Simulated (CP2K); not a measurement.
# Inner-shell spectrum of vinylallene, part 2 of 3

Wanted: line positions and strengths at the C K edge of vinylallene.

CP2K 2026.2; core excitations of vinylallene by linear-response TDDFT with core-valence separation.

So far. Step 2 (Relaxing the start structure): The optimisation converged. Bond lengths (Å): C1–C2 1.308, C2–C3 1.321, C3–C4 1.458, C4–C5 1.345, C–H 1.089 to 1.095.

## 4. GW2X correction, C K edge

Level of this step: core excitations by linear-response TDDFT with core-valence separation, all-electron GAPW, PBEh(45%), GW2X correction of the core level (CP2K).

Changed: GW2X switched on. The orbitals of the earlier run with this functional and basis are copied in, so most of the SCF is skipped.

run.inp reads:

```
&GLOBAL
  PROJECT mol
  RUN_TYPE ENERGY
  PRINT_LEVEL LOW
  PREFERRED_DIAG_LIBRARY SCALAPACK
&END GLOBAL
&FORCE_EVAL
  &DFT
    BASIS_SET_FILE_NAME EMSL_BASIS_SETS
    POTENTIAL_FILE_NAME POTENTIAL
    AUTO_BASIS RI_XAS MEDIUM
    CHARGE 0
    &MGRID
      CUTOFF 300
      REL_CUTOFF 50
      NGRIDS 5
    &END MGRID
    &QS
      METHOD GAPW
    &END QS
    &POISSON
      PERIODIC NONE
      PSOLVER WAVELET
    &END POISSON
    &SCF
      SCF_GUESS RESTART
      EPS_SCF 1.0E-07
      MAX_SCF 60
    &END SCF
    &XC
      &XC_FUNCTIONAL
        &HYB_GGA_XC_PBEH
          _BETA 0.45
        &END HYB_GGA_XC_PBEH
      &END XC_FUNCTIONAL
      &HF
        FRACTION 0.45
        &MEMORY
          MAX_MEMORY 4800
        &END MEMORY
      &END HF
    &END XC
    &XAS_TDP
      &DONOR_STATES
        DEFINE_EXCITED BY_INDEX
        ATOM_LIST 1 2 3 4 5
        STATE_TYPES 1s 1s 1s 1s 1s
        N_SEARCH 5
        LOCALIZE
      &END DONOR_STATES
      TAMM_DANCOFF T
      N_EXCITED 30
      GRID C 150 200
      &KERNEL
        RI_REGION 3
        &XC_FUNCTIONAL
          &HYB_GGA_XC_PBEH
            _BETA 0.45
          &END HYB_GGA_XC_PBEH
        &END XC_FUNCTIONAL
        &EXACT_EXCHANGE
          FRACTION 0.45
        &END EXACT_EXCHANGE
      &END KERNEL
      &GW2X
      &END GW2X
    &END XAS_TDP
    &LOCALIZE
    &END LOCALIZE
  &END DFT
  &SUBSYS
    &CELL
      ABC 14 14 14
      PERIODIC NONE
    &END CELL
    &TOPOLOGY
      &CENTER_COORDINATES
      &END CENTER_COORDINATES
    &END TOPOLOGY
    &COORD
      C     1.972395    1.475225    0.798561
      C     0.940650    0.682570    0.663763
      C    -0.103350   -0.115713    0.527544
      C    -0.691648   -0.493116   -0.751996
      C    -1.758685   -1.302503   -0.878393
      H     2.993096    1.084690    0.815894
      H     1.851452    2.556719    0.899436
      H    -0.566837   -0.523582    1.432353
      H    -0.217789   -0.077941   -1.644444
      H    -2.254753   -1.731247   -0.006029
      H    -2.164531   -1.555103   -1.856690
    &END COORD
    &KIND C
      BASIS_SET aug-cc-pVDZ
      POTENTIAL ALL
    &END KIND
    &KIND H
      BASIS_SET aug-cc-pVDZ
      POTENTIAL ALL
    &END KIND
  &END SUBSYS
&END FORCE_EVAL
```

Command:

```bash
$ OMP_NUM_THREADS=2 cp2k.psmp -i run.inp -o run.out
```

Numbers of over 12 decimals in the logs are rounded to 6 here.

Log:

```text
 [... SCF ...]
 Total energy:                                              -193.854537
 [...]
  # Start of calculations for donor state of type 1s for atom   3 of kind C
    The following localized MO(s) have been associated with the donor state(s)
    based on the overlap with the components of a minimal STO basis:
                                             Spin   MO index     overlap(sum)
                                                1          2          0.97813
    The next best overlap for spin 1 is 0.00000 for MO with index    1
    Mulliken population analysis retricted to the associated MO(s) yields:
                                                  Spin  MO index     charge
                                                     1         2      0.976
    - GW2X correction for donor MO with spin  1 and MO index    2:
                             iteration                convergence (eV)
                                     1                       11.220356
                                     2                        1.936993
                                     3                        0.023636
                                     4                        0.000003
      Final GW2X shift for this donor MO (eV):   5.919425
    Calculations done:
    First singlet XAS excitation energy (eV):                287.642499
    Ionization potentials for XPS (GW2X):                    292.330647
  # Start of calculations for donor state of type 1s for atom   4 of kind C
    The following localized MO(s) have been associated with the donor state(s)
    based on the overlap with the components of a minimal STO basis:
                                             Spin   MO index     overlap(sum)
                                                1          3          0.98427
    The next best overlap for spin 1 is 0.00000 for MO with index    1
    Mulliken population analysis retricted to the associated MO(s) yields:
                                                  Spin  MO index     charge
                                                     1         3      0.983
    - GW2X correction for donor MO with spin  1 and MO index    3:
                             iteration                convergence (eV)
[...]
Final GW2X shift for this donor MO (eV):   5.941839
    Calculations done:
    First singlet XAS excitation energy (eV):                287.184186
    Ionization potentials for XPS (GW2X):                    292.284045
  # Computing the RI 3-center Exchange integrals for batch    2(/   3) of 1 atoms of kind: C
  # Start of calculations for donor state of type 1s for atom   5 of kind C
    The following localized MO(s) have been associated with the donor state(s)
    based on the overlap with the components of a minimal STO basis:
                                             Spin   MO index     overlap(sum)
[...]
The next best overlap for spin 1 is 0.00000 for MO with index    1
    Mulliken population analysis retricted to the associated MO(s) yields:
                                                  Spin  MO index     charge
[...]
- GW2X correction for donor MO with spin  1 and MO index    5:
                             iteration                convergence (eV)
[...]
Final GW2X shift for this donor MO (eV):   5.888071
    Calculations done:
    First singlet XAS excitation energy (eV):                286.609739
    Ionization potentials for XPS (GW2X):                    291.803216
  # Computing the RI 3-center Exchange integrals for batch    3(/   3) of 2 atoms of kind: C
  # Start of calculations for donor state of type 1s for atom   1 of kind C
    The following localized MO(s) have been associated with the donor state(s)
    based on the overlap with the components of a minimal STO basis:
                                             Spin   MO index     overlap(sum)
[...]
The next best overlap for spin 1 is 0.00000 for MO with index    1
    Mulliken population analysis retricted to the associated MO(s) yields:
                                                  Spin  MO index     charge
[...]
- GW2X correction for donor MO with spin  1 and MO index    4:
                             iteration                convergence (eV)
[...]
Final GW2X shift for this donor MO (eV):   6.057432
    Calculations done:
    First singlet XAS excitation energy (eV):                287.678775
    Ionization potentials for XPS (GW2X):                    292.324117
  # Start of calculations for donor state of type 1s for atom   2 of kind C
    The following localized MO(s) have been associated with the donor state(s)
    based on the overlap with the components of a minimal STO basis:
                                             Spin   MO index     overlap(sum)
                                                1          1          0.98518
    The next best overlap for spin 1 is 0.00000 for MO with index    1
    Mulliken population analysis retricted to the associated MO(s) yields:
                                                  Spin  MO index     charge
                                                     1         1      0.984
    - GW2X correction for donor MO with spin  1 and MO index    1:
                             iteration                convergence (eV)
[...]
3                        0.055162
                                     4                        0.000020
      Final GW2X shift for this donor MO (eV):   5.560254
    Calculations done:
    First singlet XAS excitation energy (eV):                286.997628
    Ionization potentials for XPS (GW2X):                    292.308668
  !===========================================================================!
  !     End of TDDFPT driven X-rays absorption spectroscopy calculations      !
  !===========================================================================!
 ENERGY| Total FORCE_EVAL ( QS ) energy [hartree]           -192.758478
```

It took 31 s on 2 threads of Arm Neoverse V1, shared host; peak memory 2 GiB; 57 s of CPU time.

The closing ENERGY line (-192.758 Ha) differs from the SCF total energy (-193.855 Ha); it is printed after the GW2X step and isn't used here.

Against PBEh(45%) in aug-cc-pVDZ, the leading lines move by +6.06 eV (C1, to 287.68), +5.56 eV (C2, to 287.00), +5.92 eV (C3, to 287.64), +5.94 eV (C4, to 287.18) and +5.89 eV (C5, to 286.61).

```
atom  GW2X shift (eV)  core ionisation energy (eV)  leading line (eV)  term value (eV)
  C1             6.06                       292.32             287.68             4.64
  C2             5.56                       292.31             287.00             5.31
  C3             5.92                       292.33             287.64             4.69
  C4             5.94                       292.28             287.18             5.10
  C5             5.89                       291.80             286.61             5.19
```

## 5. Another functional, C K edge

Changed: functional from PBEh(45%) to PBE.

run.inp reads:

```
&GLOBAL
  PROJECT mol
  RUN_TYPE ENERGY
  PRINT_LEVEL LOW
  PREFERRED_DIAG_LIBRARY SCALAPACK
&END GLOBAL
&FORCE_EVAL
  &DFT
    BASIS_SET_FILE_NAME EMSL_BASIS_SETS
    POTENTIAL_FILE_NAME POTENTIAL
    AUTO_BASIS RI_XAS MEDIUM
    CHARGE 0
    &MGRID
      CUTOFF 300
      REL_CUTOFF 50
      NGRIDS 5
    &END MGRID
    &QS
      METHOD GAPW
    &END QS
    &POISSON
      PERIODIC NONE
      PSOLVER WAVELET
    &END POISSON
    &SCF
      SCF_GUESS ATOMIC
      EPS_SCF 1.0E-07
      MAX_SCF 60
    &END SCF
    &XC
      &XC_FUNCTIONAL
        &PBE
        &END PBE
      &END XC_FUNCTIONAL
    &END XC
    &XAS_TDP
      &DONOR_STATES
        DEFINE_EXCITED BY_INDEX
        ATOM_LIST 1 2 3 4 5
        STATE_TYPES 1s 1s 1s 1s 1s
        N_SEARCH 5
        LOCALIZE
      &END DONOR_STATES
      TAMM_DANCOFF T
      N_EXCITED 30
      GRID C 150 200
      &KERNEL
        RI_REGION 3
        &XC_FUNCTIONAL
          &PBE
          &END PBE
        &END XC_FUNCTIONAL
      &END KERNEL
    &END XAS_TDP
    &LOCALIZE
    &END LOCALIZE
  &END DFT
  &SUBSYS
    &CELL
      ABC 14 14 14
      PERIODIC NONE
    &END CELL
    &TOPOLOGY
      &CENTER_COORDINATES
      &END CENTER_COORDINATES
    &END TOPOLOGY
    &COORD
      C     1.972395    1.475225    0.798561
      C     0.940650    0.682570    0.663763
      C    -0.103350   -0.115713    0.527544
      C    -0.691648   -0.493116   -0.751996
      C    -1.758685   -1.302503   -0.878393
      H     2.993096    1.084690    0.815894
      H     1.851452    2.556719    0.899436
      H    -0.566837   -0.523582    1.432353
      H    -0.217789   -0.077941   -1.644444
      H    -2.254753   -1.731247   -0.006029
      H    -2.164531   -1.555103   -1.856690
    &END COORD
    &KIND C
      BASIS_SET aug-cc-pVDZ
      POTENTIAL ALL
    &END KIND
    &KIND H
      BASIS_SET aug-cc-pVDZ
      POTENTIAL ALL
    &END KIND
  &END SUBSYS
&END FORCE_EVAL
```

Log:

```text
 [... SCF ...]
 Total energy:                                              -193.815028
 [...]
  # Start of calculations for donor state of type 1s for atom   3 of kind C
    The following localized MO(s) have been associated with the donor state(s)
    based on the overlap with the components of a minimal STO basis:
                                             Spin   MO index     overlap(sum)
                                                1          2          0.96739
[...]
Mulliken population analysis retricted to the associated MO(s) yields:
                                                  Spin  MO index     charge
                                                     1         1      0.975
    Calculations done:
    First singlet XAS excitation energy (eV):                264.179556
  !===========================================================================!
  !     End of TDDFPT driven X-rays absorption spectroscopy calculations      !
  !===========================================================================!
 ENERGY| Total FORCE_EVAL ( QS ) energy [hartree]           -193.815028
```

Elapsed: 65 s, on 2 threads; peak memory 1.4 GiB.

Against PBEh(45%) in aug-cc-pVDZ, the leading lines move by -12.79 eV (C1, to 268.83), -13.05 eV (C2, to 268.39), -13.62 eV (C3, to 268.10), -13.19 eV (C4, to 268.05) and -13.04 eV (C5, to 267.68); the strength of C1's goes from 0.0472 to 0.0200. The next line of C1 over the strength cut lies 1.03 eV higher, against 1.53.

## 6. Another basis, C K edge

Changed: basis from aug-cc-pVDZ to pc-2.

run.inp reads:

```
&GLOBAL
  PROJECT mol
  RUN_TYPE ENERGY
  PRINT_LEVEL LOW
  PREFERRED_DIAG_LIBRARY SCALAPACK
&END GLOBAL
&FORCE_EVAL
  &DFT
    BASIS_SET_FILE_NAME EMSL_BASIS_SETS
    POTENTIAL_FILE_NAME POTENTIAL
    AUTO_BASIS RI_XAS MEDIUM
    CHARGE 0
    &MGRID
      CUTOFF 300
      REL_CUTOFF 50
      NGRIDS 5
    &END MGRID
    &QS
      METHOD GAPW
    &END QS
    &POISSON
      PERIODIC NONE
      PSOLVER WAVELET
    &END POISSON
    &SCF
      SCF_GUESS ATOMIC
      EPS_SCF 1.0E-07
      MAX_SCF 60
    &END SCF
    &XC
      &XC_FUNCTIONAL
        &HYB_GGA_XC_PBEH
          _BETA 0.45
        &END HYB_GGA_XC_PBEH
      &END XC_FUNCTIONAL
      &HF
        FRACTION 0.45
        &MEMORY
          MAX_MEMORY 4800
        &END MEMORY
      &END HF
    &END XC
    &XAS_TDP
      &DONOR_STATES
        DEFINE_EXCITED BY_INDEX
        ATOM_LIST 1 2 3 4 5
        STATE_TYPES 1s 1s 1s 1s 1s
        N_SEARCH 5
        LOCALIZE
      &END DONOR_STATES
      TAMM_DANCOFF T
      N_EXCITED 30
      GRID C 150 200
      &KERNEL
        RI_REGION 3
        &XC_FUNCTIONAL
          &HYB_GGA_XC_PBEH
            _BETA 0.45
          &END HYB_GGA_XC_PBEH
        &END XC_FUNCTIONAL
        &EXACT_EXCHANGE
          FRACTION 0.45
        &END EXACT_EXCHANGE
      &END KERNEL
    &END XAS_TDP
    &LOCALIZE
    &END LOCALIZE
  &END DFT
  &SUBSYS
    &CELL
      ABC 14 14 14
      PERIODIC NONE
    &END CELL
    &TOPOLOGY
      &CENTER_COORDINATES
      &END CENTER_COORDINATES
    &END TOPOLOGY
    &COORD
      C     1.972395    1.475225    0.798561
      C     0.940650    0.682570    0.663763
      C    -0.103350   -0.115713    0.527544
      C    -0.691648   -0.493116   -0.751996
      C    -1.758685   -1.302503   -0.878393
      H     2.993096    1.084690    0.815894
      H     1.851452    2.556719    0.899436
      H    -0.566837   -0.523582    1.432353
      H    -0.217789   -0.077941   -1.644444
      H    -2.254753   -1.731247   -0.006029
      H    -2.164531   -1.555103   -1.856690
    &END COORD
    &KIND C
      BASIS_SET pc-2
      POTENTIAL ALL
    &END KIND
    &KIND H
      BASIS_SET pc-2
      POTENTIAL ALL
    &END KIND
  &END SUBSYS
&END FORCE_EVAL
```

Log:

```text
 [... SCF ...]
 Total energy:                                              -193.902949
 [...]
  # Start of calculations for donor state of type 1s for atom   3 of kind C
    The following localized MO(s) have been associated with the donor state(s)
    based on the overlap with the components of a minimal STO basis:
                                             Spin   MO index     overlap(sum)
                                                1          2          0.99870
[...]
Mulliken population analysis retricted to the associated MO(s) yields:
                                                  Spin  MO index     charge
                                                     1         1      0.999
    Calculations done:
    First singlet XAS excitation energy (eV):                281.087617
  !===========================================================================!
  !     End of TDDFPT driven X-rays absorption spectroscopy calculations      !
  !===========================================================================!
 ENERGY| Total FORCE_EVAL ( QS ) energy [hartree]           -193.902949
```

Wall time 92 s (2 threads); peak memory 2.7 GiB; 2.8 min of CPU time.

Against PBEh(45%) in aug-cc-pVDZ, the leading lines move by -0.36 eV (C1, to 281.26), -0.35 eV (C2, to 281.09), -0.32 eV (C3, to 281.40), -0.33 eV (C4, to 280.91) and -0.32 eV (C5, to 280.40); the strength of C1's goes from 0.0472 to 0.0496.

```
                    atom  energy (eV)  states  strength, one atom
C1 (bonded to C and 2 H)       281.26       1              0.0496
                               282.79       1              0.0021
                               284.34       1              0.0054
                               285.38       1              0.0275
      C2 (bonded to 2 C)       281.09       1              0.0575
                               281.31       1              0.0606
                               286.64       1              0.0016
                               288.16       1              0.0026
C3 (bonded to 2 C and H)       281.40       1              0.0406
                               283.36       1              0.0038
                               284.33       1              0.0154
                               284.99       1              0.0106
C4 (bonded to 2 C and H)       280.91       1              0.0500
                               284.35       1              0.0069
                               284.52       1              0.0113
                               284.61       1              0.0195
C5 (bonded to C and 2 H)       280.40       1              0.0512
                               284.14       1              0.0112
                               284.36       1              0.0202
                               285.04       1              0.0044
```

(Continued in part 3 of 3.)

[Banner, clock and machine lines of the logs are left out without a mark of their own.]

[Logs are printed without paths, hosts, clocks, repeated set-up lines and the standing remarks that a program may print on its own settings, such as how far it seeks lower states.]

[Hosts, paths, dates, database ids (printed as entryN), source tags and the programs' standing remarks are cut or masked in the printed files.]
